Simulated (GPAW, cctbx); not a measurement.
# Bonding in Tl3SnI6 as X-rays see it

Aim: compute the bonding part of the density of Tl3SnI6, find which reflections carry it, and see how it biases an ordinary refinement.

The start was made by putting kin elements into a known structure type; the compound need not exist, or be stable, in this form. All numbers below are calculated.

## Step 1: Find the equilibrium geometry

The density hangs on the geometry, so cell and atoms are relaxed first, with the symmetry held. The cutoff is set higher than for the density because stress converges slowly with plane waves.

Settings: GPAW 26.7.0, PBE, 570 eV, 2×2×2 k-points, Fermi–Dirac width 0.05 eV, BFGS to 0.03 eV/Å.

```text
cell
1.0
     0.000000000    5.967000000    5.967000000
     5.967000000    0.000000000    5.967000000
     5.967000000    5.967000000    0.000000000
Tl I Sn
3 6 1
Direct
0.500000000 0.500000000 0.500000000
0.750000000 0.750000000 0.750000000
0.250000000 0.250000000 0.250000000
0.786800000 0.786800000 0.213200000
0.213200000 0.213200000 0.786800000
0.786800000 0.213200000 0.786800000
0.213200000 0.786800000 0.213200000
0.213200000 0.786800000 0.786800000
0.786800000 0.213200000 0.213200000
0.000000000 0.000000000 0.000000000
```

```console
$ OMP_NUM_THREADS=1 mpirun -n 4 gpaw python run.py > gpaw.log
```

```text
BFGS:    0      -19.896275        5.259933
BFGS:    1      -22.091038        3.596688
BFGS:    2      -24.475278        1.320041
BFGS:    3      -25.016372        0.444285
...
BFGS:    9      -25.199295        0.164315
BFGS:   10      -25.215340        0.092598
BFGS:   11      -25.220931        0.017966
cell  8.7849 8.7849 8.7849  60.00 60.00 60.00
volume 479.401 A^3, largest force 0.017 eV/A, largest stress 0.04 GPa
```

The cell moved far, while the k-mesh and basis were chosen for the start, so the final shape may be somewhat biased.

After 11 steps the volume has changed by +12.8 % and the energy by -5.325 eV; the largest stress left is 0.04 GPa. It took 4.3 min on 4 cores of Arm Neoverse V1 (shared host), peak memory 1.3 GiB.

Relaxed structure: Fm-3m (no. 225), a = 12.4238 Å, b = 12.4238 Å, c = 12.4238 Å, α = 90.00°, β = 90.00°, γ = 90.00°.

```
atom  mult.    x    y       z
 Tl1      4  1/2    0       0
 Tl2      8  1/4  1/4     3/4
  I1     24    0    0  0.7568
 Sn1      4    0    0       0
```

## Step 2: Density and charge transfer

X-rays see the whole electron density, so the PAW density is rebuilt with its core regions. Subtracting spherical free atoms from the same code cancels the cores and leaves the deformation density Δρ, the part due to bonding.

Settings: PBE, 450 eV, 3×3×3 k-points, Fermi–Dirac width 0.05 eV; primitive cell of 10 atoms.

```console
$ OMP_NUM_THREADS=1 mpirun -n 4 gpaw python run.py > gpaw.log
```

```text
|iter:   1|       0s |  -26.002321 | -0.47 |       |
|iter:   2|       2s |  -25.801261 | -2.17 | -1.33 |
|iter:   3|       4s |  -24.938830 | -1.85 | -1.37 |
...
|iter:   8|      14s |  -24.840921c| -6.50 | -3.76 |
|iter:   9|      16s |  -24.840922c| -7.36 | -4.31c|
|iter:  10|      17s |  -24.840922c| -7.45c| -4.86c|
```

```text
grid (90, 90, 90)  electrons 611.000  moved by bonding 1.747 e
deformation density beyond 0.5 A of the nuclei: max 0.044, min -0.042 e/A^3
atom        x       y       z   Voronoi charge  moment
Tl1    0.5000  0.5000  0.5000      0.142       0.00
Tl2    0.7500  0.7500  0.7500      0.491       0.00
Tl3    0.2500  0.2500  0.2500      0.491       0.00
I 4    0.7568  0.7568  0.2432     -0.226       0.00
I 5    0.2432  0.2432  0.7568     -0.226       0.00
I 6    0.7568  0.2432  0.7568     -0.226       0.00
I 7    0.2432  0.7568  0.2432     -0.226       0.00
I 8    0.2432  0.7568  0.7568     -0.226       0.00
I 9    0.7568  0.2432  0.2432     -0.226       0.00
Sn10   0.0000  0.0000  0.0000      0.232       0.00
mean inner potential of superposed free atoms 11.368 V
total magnetic moment 0.000 muB
```

Deformation density in a plane through the shortest contact of the I atom at the origin, in 0.01 e/Å³ (clipped at ±99); x from -1.6 to 4.6 Å, y from 2.4 down to -2.4 Å:

```text
  0   0   0   0   0   0   0   0   1   0  -2  -3  -3   0   1   1
  0   0   0   0   0   0   0   0   0   1   1   1   1   1   0   0
  0   0   0   1   1   1   0   0   0   1   3   4   3   1   0   0
  0   0   1   2   2   1   1   0  -1  -1   0   2   1  -1  -1   0
  0   0   0   2   2   0   1   1   0  -2  -3  -1  -3  -3  -1   1
  1   0  -1   0   .  -2  -1   3   2  -2   0   .   0  -3   1   3
  2   0  -2   .   .   0  -1   4   3  -2   3   .   .  -1   2   4
  1   0  -1   0   .  -2  -1   3   2  -2   0   .   0  -3   1   3
  0   0   0   2   2   0   1   1   0  -2  -3  -1  -2  -3  -1   1
  0   0   1   2   2   1   1   0  -1  -1   0   2   1  -1  -1   0
  0   0   0   1   1   1   0   0   0   1   3   4   3   1   0   0
  0   0   0   0   0   0   0   0   0   1   1   1   1   1   0   0
  0   0   0   0   0   0   0   0   1   0  -2  -3  -3   0   1   1
```

Atoms in or within 0.15 Å of the plane: I (0.0, 0.0), Sn (3.0, 0.0) Å. Dots mark points within about 0.45 Å of a nucleus; large values next to them are atomic features.

I gains most (-0.23 e) and Tl loses most (+0.37 e), in averages over each element's sites, as electronegativity suggests. Such charges fall far short of formal ones, since overlapping free atoms already put density on their neighbours. Along the shortest contact from the I atom at the map's origin, I–Sn at 3.02 Å, Δρ is +0.04 e/Å³ at the midpoint and highest, +0.04, 1.43 Å from I (points within 0.5 Å of a nucleus left out): little piles up between the atoms. At the midpoints of other shortest contacts it is +0.01 (Tl–I, 3.19 Å) e/Å³. Point values carry grid noise of about 0.01 e/Å³. The run needed 10 iterations, 30 s.

## Step 3: Structure factors

The Fourier components of Δρ, added to those of the free atoms, give the static X-ray structure factors; the Mott–Bethe relation turns them into the Fourier components V of the potential that fast electrons feel.

```text
static structure factors of the conventional cell: F in electrons, V (Mott-Bethe) in volts
   h  k  l      d  |F| table  |F| free   |F| DFT   change   |V| free  |V| DFT  change %
   1  1  1  7.1729    70.370    70.172    70.175    0.003     0.101    0.101      0.4
   0  2  0  6.2119   281.805   282.096   284.114    2.019     1.796    1.610    -10.4
   0  2  2  4.3925   708.254   707.791   704.885   -2.907     1.999    2.133      6.7
   1  3  1  3.7459   135.607   135.449   135.638    0.189     0.222    0.216     -2.8
   2  2  2  3.5864  1229.727  1230.132  1231.723    1.592     4.955    4.906     -1.0
   0  4  0  3.1059  2108.140  2108.575  2109.338    0.764     7.590    7.573     -0.2
   1  3  3  2.8502   191.639   191.570   191.802    0.232     0.451    0.447     -1.0
   0  4  2  2.7780   229.430   229.772   229.583   -0.189     1.209    1.213      0.3
   2  4  2  2.5360   647.996   647.426   648.560    1.135     1.498    1.481     -1.2
   3  3  3  2.3910   242.137   242.132   242.393    0.262     0.621    0.617     -0.6
   1  5  1  2.3910    13.327    13.159    13.128   -0.031     0.219    0.218     -0.2
   0  4  4  2.1962  1919.319  1919.567  1919.028   -0.540     5.902    5.908      0.1
   1  5  3  2.1000    69.677    69.568    69.676    0.109     0.003    0.002        -
   2  4  4  2.0706   200.091   200.373   199.391   -0.982     0.909    0.919      1.1
```

The largest X-ray change is -2.91 e on 022, 0.4 % of |F|. For electrons V goes as (Z − F)/g², so a change of F counts against Z − F, which is small at low angle and wherever the atoms' terms cancel: |V| of 020 moves by -10.4 % (1.80 to 1.61 V) against +0.7 % in |F|. The last three rows still change by up to 0.98 e; the table stops while the angles are still low. The tabulated Hartree–Fock atoms differ from the free DFT atoms by up to 0.57 e, so the choice of reference atom matters too.

## Step 4: Convergence

Cutoff and k-mesh: one is changed at a time, to find what the result needs.

| run | ΔF 022 (e) | ΔF 020 (e) | ΔF 222 (e) | q(I) (e) | moved (e) | time |
| --- | --- | --- | --- | --- | --- | --- |
| 450 eV 3×3×3 | -2.907 | +2.019 | +1.592 | -0.226 | 1.747 | 30 s |
| 250 eV 3×3×3 | -2.966 | +2.028 | +1.559 | -0.223 | 1.855 | 16 s |
| 350 eV 3×3×3 | -2.926 | +2.020 | +1.582 | -0.225 | 1.716 | 22 s |
| 750 eV 3×3×3 | -2.903 | +2.020 | +1.589 | -0.225 | 1.765 | 55 s |
| 450 eV 1×1×1 | -3.461 | +1.372 | +2.491 | -0.260 | 1.981 | 12 s |
| 450 eV 2×2×2 | -2.956 | +2.032 | +1.664 | -0.230 | 1.776 | 23 s |

Within 0.06 e of the base on all three: 250 eV 3×3×3, 350 eV 3×3×3 and 750 eV 3×3×3. The largest error, 0.899 e, comes with 450 eV 1×1×1. The moved charge is off by up to 13 % among these runs. Times are from shared hosts.

## Step 5: What a spherical-atom refinement makes of it

Routine crystallography fits spherical atoms. To see the bias, intensities are simulated from tabulated atoms plus the DFT change ΔF, so that bonding alone can misfit (31282 reflections of the full sphere, merged to the counts below, to 0.4 Å, 1.5 % proportional noise plus counting noise, assumed isotropic U as listed, Δρ smeared by the mean U) and refined with cctbx over different ranges.

| range | data | R1 | GooF | U Tl1 (true 0.0035) | U Tl2 (true 0.0035) | U I1 (true 0.0041) | U Sn1 (true 0.0042) | largest shift (Å) | Δρ max, min (e/Å³) |
| --- | --- | --- | --- | --- | --- | --- | --- | --- | --- |
| all data | 846 | 0.0034 | 0.95 | 0.0035 | 0.0035 | 0.0041 | 0.0042 | 0.0000 | 0.44, -0.48 |
| low resolution, d > 0.84 | 118 | 0.0021 | 0.83 | 0.0035 | 0.0035 | 0.0040 | 0.0042 | 0.0001 | 0.12, -0.13 |
| high order, d < 0.75 | 689 | 0.0040 | 0.98 | 0.0035 | 0.0035 | 0.0041 | 0.0042 | 0.0000 | 0.40, -0.42 |
| occupancies free, d > 0.7 | 190 | 0.0024 | 0.86 | 0.0035 | 0.0035 | 0.0041 | 0.0043 | 0.0000 | 0.13, -0.15 |

With all data GooF is 0.95, so at this noise the bonding hardly shows; the top residual peak lies 2.47 Å from Tl and 2.73 Å from I. No U is off by more than 3 s.u. at low resolution. With Tl1 held at 1 and the scale free, the other occupancies refine to Tl2 1.000(0.001), I1 1.001(0.001) and Sn1 1.001(0.001), within three s.u. of full.

## Step 6: Answer

Bonding moves 1.75 e in the primitive cell of Tl3SnI6 and changes the structure factors of the conventional cell in the table above by at most 2.91 e (022, 0.4 %), and among reflections above 2 % of the strongest by up to 0.7 % (020). The shortest bond, I–Sn, has Δρ = +0.04 e/Å³ at its midpoint. Within 0.06 e of the base on all three: 250 eV 3×3×3, 350 eV 3×3×3 and 750 eV 3×3×3. The largest error, 0.899 e, comes with 450 eV 1×1×1. The moved charge is off by up to 13 % among these runs. With all data GooF is 0.95, so at this noise the bonding hardly shows. Limits: static density, frozen cores, no spin–orbit coupling.

[Outputs are excerpts: Python notices, other lines and further rows are left out; steps that failed or that the build refused (PBEsol, TPSS) are not shown.]

[Logs are printed without paths, hosts, clocks, repeated set-up lines and the standing remarks that a program may print on its own settings, such as how far it seeks lower states.]
